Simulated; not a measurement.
# Simulated STM of W(110)-(2x1)-Li, hollow site, part 2 of 3

Aim: Tersoff-Hamann images and vacuum spectra of W(110)-(2x1)-Li, hollow site.

Plane-wave DFT, PBE-D3(BJ), built-in PAW (the session's first sound run).

So far, work function, upper face (eV): step 2 (relaxing the slab) 2.45.

### Step 3. Band densities for the images

This step: plane-wave DFT, PBE-D3(BJ), built-in PAW; Tersoff-Hamann images.

In the Tersoff-Hamann model the current follows the density of the states between the Fermi level and the bias, at the tip's place. That density is a faint tail, so the mesh is dense, empty bands are added and converged tightly, and narrow windows give the spectrum.

File input.yaml:

```yaml
crystal:
  lattice:
    - [5.4732805519, 0.0, 0.0]
    - [0.9122134253, 2.5801291957, 0.0]
    - [0.0, 0.0, 26.2406403598]
  atoms:
    - { symbol: W, position: [0.0, 0.0, 0.3239250218] }
    - { symbol: W, position: [0.5, 0.0, 0.3239250218] }
    - { symbol: W, position: [0.25, 0.5, 0.4090775713] }
    - { symbol: W, position: [0.75, 0.5, 0.4090775713] }
    - { symbol: W, position: [-0.000127643, -7.3728e-06, 0.494255378] }
    - { symbol: W, position: [0.5000725739, 0.0001074733, 0.4945125963] }
    - { symbol: W, position: [0.2464669112, 0.5185262139, 0.5782405977] }
    - { symbol: W, position: [0.7528812187, 0.4814755563, 0.5783459502] }
    - { symbol: Li, position: [0.4998789319, 1.0006766572, 0.6613317077] }
kpoints:
  mp_grid: { grid: [12, 24, 1] }
hamiltonian:
  xc: pbe
  dispersion: d3bj
scf:
  occupations: { method: fermi_dirac, width: 0.05 }
  convergence: { dr2_threshold: 1.0e-09 }
  n_extra_bands: 20
efield:
  axis: 3
  dipole_correction: true
  ramp_position: 0.97
  ramp_width: 0.06
output:
  band_densities:
    - { e_range: [-0.2, 0] }
    - { e_range: [-0.7, 0] }
    - { e_range: [-1.5, 0] }
    - { e_range: [0, 0.2] }
    - { e_range: [0, 0.7] }
    - { e_range: [0, 1.5] }
    - { e_range: [-2.0, -1.8] }
    - { e_range: [-1.8, -1.6] }
    - { e_range: [-1.6, -1.4] }
    - { e_range: [-1.4, -1.2] }
    - { e_range: [-1.2, -1.0] }
    - { e_range: [-1.0, -0.8] }
    - { e_range: [-0.8, -0.6] }
    - { e_range: [-0.6, -0.4] }
    - { e_range: [-0.4, -0.2] }
    - { e_range: [0.2, 0.4] }
    - { e_range: [0.4, 0.6] }
    - { e_range: [0.6, 0.8] }
    - { e_range: [0.8, 1.0] }
    - { e_range: [1.0, 1.2] }
    - { e_range: [1.2, 1.4] }
    - { e_range: [1.4, 1.6] }
    - { e_range: [1.6, 1.8] }
    - { e_range: [1.8, 2.0] }
  band_residual_tolerance: 0.0001
  dos: { projected: true, e_range: [-5, 4] }
  write_potential: true
  write_density: true
  volumetric_format: npy
```

The run is started by

```sh
$ dft run input.yaml --threads 4 --pin off --max-ram 6144MiB --backend cpu --events-out ev --progress --plain --runs-dir out
```

Numbers of over 12 decimals in the logs are rounded to 6 here.

What it wrote:

```text
[...]
Crystal: 9 atoms, lattice volume = 370.564 Å³
Basis set: ecut = 420 eV, 7291 PW (Γ)
Bands: 78, of which v1, the nominal top of the filled ones, is band 58 counted from 1 (57 counted from 0)
Symmetry: 1 space group operations
[...]
k-points: 146 of 288 (time reversal used)
[...]
SCF iter   1: F=—  HF=-83282.553132 eV  |F-HF|=—  |Δ(HF+E_count)|=         —  Δρ=8.91e-3  dr2=5.58e0  ethr=1.77e-3  p=0.280 e·Å  D=1.37e-1 V/Å  ΔV_dip=-3.59 eV  dr2_dipole=3.41e0  V_vac-E_F(+/−)=1.60/5.19 eV  ⟨swp⟩=8.7  Hψ=52745  notcnv=0  defer=455
[...]
SCF iter  12: F=-83282.352340 eV  HF=-83282.352340 eV  |F-HF|=8.73e-11  |Δ(HF+E_count)|=  9.60e-10  Δρ=1.72e-7  dr2=3.52e-10  ethr=1.00e-12  p=0.192 e·Å  D=9.36e-2 V/Å  ΔV_dip=-2.45 eV  dr2_dipole=4.02e-12  V_vac-E_F(+/−)=2.43/4.88 eV  ⟨swp⟩=19.7  Hψ=51156  notcnv=0
SCF 1 converged in 12 iterations: F = -83282.352340 eV  dr2 = 3.52e-10
[...]
SCF converged after 12 iterations
Free energy (F): -83282.352340 eV
[...]
Internal energy: -83282.299186 eV  (E = F + TS)
E sigma→0 (E₀):  -83282.325763 eV
Entropy (-TS):   -0.053154 eV (-5.906 meV/atom)
Fermi energy:    5.643167 eV
Dipole field:    D = 0.093554 V/Å  (p = 0.191586 e·Å, saw-weighted, corrected)
Work function:   Φ+ = 2.4257 eV   Φ− = 4.8806 eV
[...]
--- Band table (eV; the first three rows and the last of 146) ---
  k-point 0: bands = [... 54 lower, 4.8409, 4.9431, 5.8224, 6.0636, 6.2330, 6.5151, 6.6274, 7.1740, ... 16 higher]
  k-point 1: bands = [... 54 lower, 4.7829, 4.9841, 5.7640, 5.9027, 6.1217, 6.4849, 6.6271, 6.9905, ... 16 higher]
  k-point 2: bands = [... 54 lower, 4.7030, 5.0425, 5.5088, 5.5991, 5.7810, 6.3822, 6.5248, 6.8491, ... 16 higher]
  k-point 145: bands = [... 54 lower, 4.7756, 4.7920, 4.8517, 5.4140, 5.7917, 6.0627, 6.3663, 6.8271, ... 16 higher]
--- Band densities, each state counted as filled ---
  window                                       electrons  max residual (eV)  cut levels
  e_range: [-0.2, 0]                            1.034722             5.1e-6           0
  e_range: [-0.7, 0]                            4.375000             5.1e-6           0
  e_range: [-1.5, 0]                           10.201389             5.1e-6           0
  e_range: [0, 0.2]                             1.312500             3.8e-5           0
  e_range: [0, 0.7]                             4.861111             5.0e-5           0
  e_range: [0, 1.5]                            11.729167             5.0e-5           0
  e_range: [-2, -1.8]                           2.208333             3.0e-6           0
  e_range: [-1.8, -1.6]                         2.006944             2.8e-6           0
  e_range: [-1.6, -1.4]                         2.500000             3.3e-6           0
  e_range: [-1.4, -1.2]                         1.694444             3.1e-6           0
  e_range: [-1.2, -1]                           1.097222             3.4e-6           0
  e_range: [-1, -0.8]                           1.256944             3.1e-6           0
  e_range: [-0.8, -0.6]                         1.361111             3.4e-6           0
  e_range: [-0.6, -0.4]                         1.194444             3.4e-6           0
  e_range: [-0.4, -0.2]                         1.312500             3.4e-6           0
  e_range: [0.2, 0.4]                           1.187500             4.9e-5           0
  e_range: [0.4, 0.6]                           1.729167             5.0e-5           0
  e_range: [0.6, 0.8]                           1.402778             3.4e-5           0
  e_range: [0.8, 1]                             1.493056             3.5e-5           0
  e_range: [1, 1.2]                             1.750000             3.5e-5           0
  e_range: [1.2, 1.4]                           1.972222             3.4e-5           0
  e_range: [1.4, 1.6]                           1.986111             3.5e-5           0
  e_range: [1.6, 1.8]                           1.972222             3.3e-5           0
  e_range: [1.8, 2]                             2.020833             3.4e-5           0
```

It took 3.2 min on 4 threads of Arm Neoverse V1, shared host; peak memory 4.1 GiB.

Numbers from this step:

```
energy at zero smearing        : -83282.3258 eV
work function, upper face      : 2.426 eV
work function, lower face      : 4.881 eV
dipole along the normal        : 0.1916 e·Å
decay constant at -0.2 V       : 0.8101 Å⁻¹
decay constant at -0.7 V       : 0.8555 Å⁻¹
decay constant at -1.5 V       : 0.8695 Å⁻¹
decay constant at +0.2 V       : 0.7559 Å⁻¹
decay constant at +0.7 V       : 0.7024 Å⁻¹
step between the vacuum levels : -2.455 eV
```

Tip height over the top atom over a1 and a2. Constant current at the density 4.474e-05 e/Å^3, sample bias +0.2 V.

Ten even steps from '0' (3.68 Å) to '9' (4.19 Å):
```
00134678999998764210
00134678999998764210
00134678999998764210
00134678999998764210
00134678999998764210
00134678999998764210
00134678999998764210
00134678999998764210
00134678999998764210
00134678999998764310
00134678999998764310
00134678999998764310
00134678999998764310
00134678999998764310
00134678999998764310
00134678999998764310
00134678999998764210
00134678999998764210
00134678999998764210
00134678999998764210
```
Columns: a1 from 0 to 0.95; rows upwards: a2 from 0 to 0.95.

Tip height over the top atom over a1 and a2. Constant current at the density 2.605e-04 e/Å^3, sample bias +0.7 V.

Ten even steps from '_' (3.60 Å) to '@' (4.22 Å):
```
____..--==**##%%@@@@@@@@@@%%##**==--..__
____..--==**##%%@@@@@@@@@@%%##**==--..__
____..--==**##%%@@@@@@@@@@%%##**==--..__
____..--==**##%%@@@@@@@@@@%%##**==--..__
____..--==**##%%@@@@@@@@@@%%##**==--..__
____..--==**##%%@@@@@@@@@@%%##**==--..__
____..--==**##%%@@@@@@@@@@%%##**==--..__
____..--==**##%%@@@@@@@@@@%%##**==--..__
____..--==**##%%@@@@@@@@@@%%##**==--..__
____..--==**##%%@@@@@@@@@@%%##**==--..__
____..--==**##%%@@@@@@@@@@%%##**==--..__
____..--==**##%%@@@@@@@@@@%%##**==--..__
____..--==**##%%@@@@@@@@@@%%##**==--..__
____..--==**##%%@@@@@@@@@@%%##**==--..__
____..--==**##%%@@@@@@@@@@%%##**==--..__
____..--==**##%%@@@@@@@@@@%%##**==--..__
____..--==**##%%@@@@@@@@@@%%##**==--..__
____..--==**##%%@@@@@@@@@@%%##**==--..__
____..--==**##%%@@@@@@@@@@%%##**==--..__
____..--==**##%%@@@@@@@@@@%%##**==--..__
```
Columns: a1 from 0 to 0.95; rows upwards: a2 from 0 to 0.95.

Tip height over the top atom over a1 and a2. Constant current at the density 1.834e-05 e/Å^3, sample bias -0.2 V.

Ten even steps from '_' (3.82 Å) to '@' (4.13 Å):
```
____..::==++**%%%%@@@@@@@@%%##++==::..__
____..::==++##%%@@@@@@@@@@%%##++==::..__
____..::==++##%%@@@@@@@@@@%%##++==::..__
____..::==++##%%@@@@@@@@@@%%##++==::..__
____..::==++##%%@@@@@@@@@@%%##++==::..__
____..::==++##%%@@@@@@@@@@%%##++==::..__
____..::==++##%%@@@@@@@@@@%%##++==::..__
____..::==++##%%@@@@@@@@@@%%##++==::..__
____..::==++##%%@@@@@@@@@@%%##++==::..__
____..::==++##%%@@@@@@@@@@%%##++==::..__
____..::==++##%%@@@@@@@@@@%%##++==::..__
____..::==++##%%@@@@@@@@@@%%##++==::..__
____..::==++##%%@@@@@@@@@@%%##++==::..__
____..::==++##%%@@@@@@@@@@%%##++==::..__
____..::==++**%%@@@@@@@@@@%%##++==::..__
____..::--++**%%@@@@@@@@@@%%##++==::..__
____..::--++**%%%%@@@@@@@@%%##++==::..__
____..::--++**%%%%@@@@@@@@%%##++==::..__
____..::==++**%%%%@@@@@@@@%%##++==::..__
____..::==++**%%%%@@@@@@@@%%##++==::..__
```
Columns: a1 from 0 to 0.95; rows upwards: a2 from 0 to 0.95.

Tip height over the top atom over a1 and a2. Constant current at the density 4.880e-05 e/Å^3, sample bias -0.7 V.

Ten even steps from '_' (3.84 Å) to '@' (4.12 Å):
```
____..::--++**%%%%@@@@@@%%%%**++==::..__
____..::--++**%%%%@@@@@@%%%%**++==::..__
____..::==++**%%@@@@@@@@%%%%**++==::..__
____..::==++##%%@@@@@@@@@@%%**++==::..__
____..::==++##%%@@@@@@@@@@%%##++==::..__
____..::==++##%%@@@@@@@@@@%%##++==::..__
____..::==++##%%@@@@@@@@@@%%##++==::..__
____..::==++##%%@@@@@@@@@@%%##++==::..__
____..::==++##%%@@@@@@@@@@%%##++==::..__
____..::==++##%%@@@@@@@@@@%%##++==::..__
____..::==++##%%@@@@@@@@@@%%##++==::..__
____..::--++**%%@@@@@@@@@@%%##++==::..__
____..::--++**%%@@@@@@@@@@%%##++==::..__
____..::--++**%%@@@@@@@@@@%%##++==::..__
____..::--++**%%%%@@@@@@@@%%##++==::..__
____..::--++**##%%@@@@@@@@%%##++==::..__
____..::--++**##%%@@@@@@@@%%##++==::..__
____..::--++**##%%@@@@@@@@%%##++==::..__
____..::--++**##%%@@@@@@@@%%##++==::..__
____..::--++**##%%@@@@@@%%%%##++==::..__
```
Columns: a1 from 0 to 0.95; rows upwards: a2 from 0 to 0.95.

Density over a1 and a2. Constant height 4 Å over the top atom, sample bias -0.2 V.

Ten even steps from '_' (1.40 × 1e-5 e/Å³) to '@' (2.31 × 1e-5 e/Å³):
```
______..--==**##%%@@@@@@%%##**==--..____
______..--==**##%%@@@@@@%%##**==--..____
______..--==**##%%@@@@@@%%##**==--..____
______..--==**##%%@@@@@@%%##**==--..____
______..--==**##%%@@@@@@%%##**==--..____
______..--==**##%%@@@@@@%%##**==--..____
______..--==**##%%@@@@@@%%##**==--..____
______..--==**##%%@@@@@@%%##**==--..____
______..--==**##%%@@@@@@%%##**==--..____
______..--==**##%%@@@@@@@@##**==--::____
______..--==**##%%@@@@@@@@##**==--::____
______..--==**##%%@@@@@@@@##**==--::____
______..--==**##%%@@@@@@@@##**==--::____
______..--==**##%%@@@@@@%%##**==--::____
______..--==**##%%@@@@@@%%##**==--::____
______..--==**##%%@@@@@@%%##**==--::____
______..--==**##%%@@@@@@%%##**==--::____
______..--==**##%%@@@@@@%%##**==--::____
______..--==**##%%@@@@@@%%##**==--..____
______..--==**##%%@@@@@@%%##**==--..____
```
Columns: a1 from 0 to 0.95; rows upwards: a2 from 0 to 0.95.

Table of local density of states 4 A over the top atom by energy, zero at the Fermi level; values in e/(Å³ eV):

```
energy (eV)  mean over the cell  over Li (atom 9)
      -1.90              8.1e-6            9.2e-6
      -1.70              1.1e-5            1.2e-5
      -1.50              1.5e-5            1.7e-5
      -1.30              1.9e-5            2.1e-5
      -1.10              6.7e-6            6.9e-6
      -0.90              2.6e-5            2.9e-5
      -0.70              3.3e-5            3.9e-5
      -0.50              6.4e-5            7.6e-5
      -0.30              6.7e-5            8.0e-5
      -0.10              9.2e-5            1.1e-4
       0.10              2.2e-4            2.9e-4
       0.30              1.5e-4            2.2e-4
       0.50              4.1e-4            5.5e-4
       0.70             0.00151           0.00189
       0.90             0.00160           0.00189
       1.10             0.00132           0.00170
       1.30             0.00164           0.00215
       1.50             0.00184           0.00236
       1.70             0.00211           0.00264
       1.90             0.00116           0.00146
```

States from 0 to 0.7 eV. Table of planar mean of the window's density by height over the top atom:

```
height over the top atom (Å)  planar mean of the window's density (e/Å³)
                        1.50                                     0.00623
                        1.75                                     0.00482
                        2.00                                     0.00364
                        2.25                                     0.00269
                        2.50                                     0.00197
                        2.75                                     0.00143
                        3.00                                     0.00103
                        3.25                                      7.3e-4
                        3.50                                      5.2e-4
                        3.75                                      3.7e-4
                        4.00                                      2.6e-4
                        4.25                                      1.8e-4
                        4.50                                      1.3e-4
                        4.75                                      8.9e-5
                        5.00                                      6.2e-5
                        5.25                                      4.3e-5
                        5.50                                      2.9e-5
                        5.75                                      2.0e-5
                        6.00                                      1.4e-5
                        6.25                                      9.5e-6
                        6.50                                      6.5e-6
                        6.75                                      4.4e-6
                        7.00                                      3.0e-6
```

Projected DOS per atom over height of the atomic layer and energy from the Fermi level. Layers: W2 W2 W2 W2 Li from below.

Ten even steps from '0' (0.01 states/eV) to '9' (1.84 states/eV), each cell a mean:
```
77660
87671
55551
66651
56551
54341
53341
52241
42251
52251
52250
62250
95581
75581
65581
87680
68860
37740
22220
34330
56650
35530
```
Columns: height of the atomic layer (Å) from 8.5 to 17.4; rows upwards: energy from the Fermi level (eV) from -4.97 to 2.94.

Band density in the ca plane at fractional y = 0.000, with atoms of W and Li within 0.2 Å of it.

Ten steps, logarithmic in the rise over the least value, from '0' (0.00 × 1e-2 Å⁻³) to '9' (2.57 × 1e-2 Å⁻³), each cell a mean:
```
89986434555787766667765443322211000000000000
89875544555677766667776544332211000000000000
77655555544556655667776654433211000000000000
76555565544455555567777655443221100000000000
77655555555556666667777655443321100000000000
88865444555677776667776654444321100000000000
89986434556787876667766545444322100000000000
88986433556887876666765556444322100000000000
89975444556787776667776554444322100000000000
88755555555566666667776655444321100000000000
76555565544555555667777655443321100000000000
77655565544455555567776655433221000000000000
88765555555566666667776554432211000000000000
89986444555677766667765544332211000000000000
88996434555787776667765443322111000000000000
```
Columns run along c (16.0 Å, from fractional 0.31 to 0.92 of the cell), rows up along a (5.5 Å). Atoms in or near the plane, at fractional coordinates: W at (0.32, 0.00), W at (0.32, 0.50), W at (0.49, 0.00), W at (0.49, 0.50), Li at (0.66, 0.50).

Band density in the ca plane at fractional y = 0.000, with atoms of W and Li within 0.2 Å of it.

Values in units of 1e-2 Å⁻³, 8 rows by 16 columns, each cell a mean:
```
9.3 3.0 0.6 1.2 3.8 3.2 2.1 3.3 1.2 0.5 0.2 0.1 0.0 0.0 0.0 0.0
4.6 1.2 1.3 0.9 1.7 1.7 1.9 4.4 2.0 0.8 0.3 0.1 0.0 0.0 0.0 0.0
5.8 1.5 1.1 1.0 2.3 2.3 2.0 4.0 2.1 0.9 0.4 0.1 0.0 0.0 0.0 0.0
8.5 3.2 0.5 1.4 4.8 3.9 2.0 2.6 1.2 0.8 0.4 0.1 0.0 0.0 0.0 0.0
9.0 2.8 0.6 1.3 4.3 3.6 2.1 2.9 1.4 0.8 0.4 0.1 0.0 0.0 0.0 0.0
4.5 1.2 1.3 0.9 1.7 1.8 1.9 4.2 2.2 0.9 0.4 0.1 0.0 0.0 0.0 0.0
5.9 1.5 1.1 1.0 2.3 2.1 2.0 4.1 1.8 0.7 0.3 0.1 0.0 0.0 0.0 0.0
8.8 3.4 0.5 1.3 4.3 3.5 2.0 3.0 1.1 0.4 0.2 0.1 0.0 0.0 0.0 0.0
```
Columns run along c (16.0 Å, from fractional 0.31 to 0.92 of the cell), rows up along a (5.5 Å). Atoms in or near the plane, at fractional coordinates: W at (0.32, 0.00), W at (0.32, 0.50), W at (0.49, 0.00), W at (0.49, 0.50), Li at (0.66, 0.50).

Band density in the ca plane at fractional y = 0.000, with atoms of W and Li within 0.2 Å of it.

Values in Å⁻³, 8 rows by 16 columns, each cell a mean:
```
0.21 0.07 0.02 0.03 0.10 0.08 0.05 0.08 0.03 0.01 0.00 0.00 0.00 0.00 0.00 0.00
0.11 0.03 0.04 0.03 0.05 0.05 0.05 0.10 0.04 0.01 0.00 0.00 0.00 0.00 0.00 0.00
0.15 0.04 0.03 0.03 0.06 0.06 0.05 0.09 0.04 0.01 0.01 0.00 0.00 0.00 0.00 0.00
0.20 0.08 0.02 0.04 0.12 0.10 0.05 0.05 0.03 0.01 0.01 0.00 0.00 0.00 0.00 0.00
0.21 0.07 0.02 0.03 0.11 0.09 0.05 0.06 0.03 0.01 0.01 0.00 0.00 0.00 0.00 0.00
0.11 0.03 0.04 0.03 0.05 0.05 0.05 0.10 0.04 0.02 0.01 0.00 0.00 0.00 0.00 0.00
0.15 0.04 0.03 0.03 0.06 0.05 0.05 0.10 0.04 0.01 0.00 0.00 0.00 0.00 0.00 0.00
0.20 0.08 0.02 0.03 0.11 0.09 0.05 0.07 0.03 0.01 0.00 0.00 0.00 0.00 0.00 0.00
```
Columns run along c (16.0 Å, from fractional 0.31 to 0.92 of the cell), rows up along a (5.5 Å). Atoms in or near the plane, at fractional coordinates: W at (0.32, 0.00), W at (0.32, 0.50), W at (0.49, 0.00), W at (0.49, 0.50), Li at (0.66, 0.50).

By hand: a state at energy E under a flat barrier decays with κ = 0.512 √(barrier in eV) Å⁻¹. For the window at +0.2 V the mean barrier is 2.43 − (+0.10) = 2.33 eV, so κ = 0.78 Å⁻¹ for states at the zone centre; the fit gives 0.76 Å⁻¹. It is smaller, as where the barrier has not reached its full height so near the surface.

Over the biases and setpoints the corrugation runs from 0.25 to 1.2 Å.

(Part 2 of 3 ends here.)

[Logs are printed without paths, hosts, clocks, repeated set-up lines and the standing remarks that a program may print on its own settings, such as how far it seeks lower states.]

[Hosts, paths, dates, database ids (printed as entryN), source tags and the programs' standing remarks are cut or masked in the printed files.]
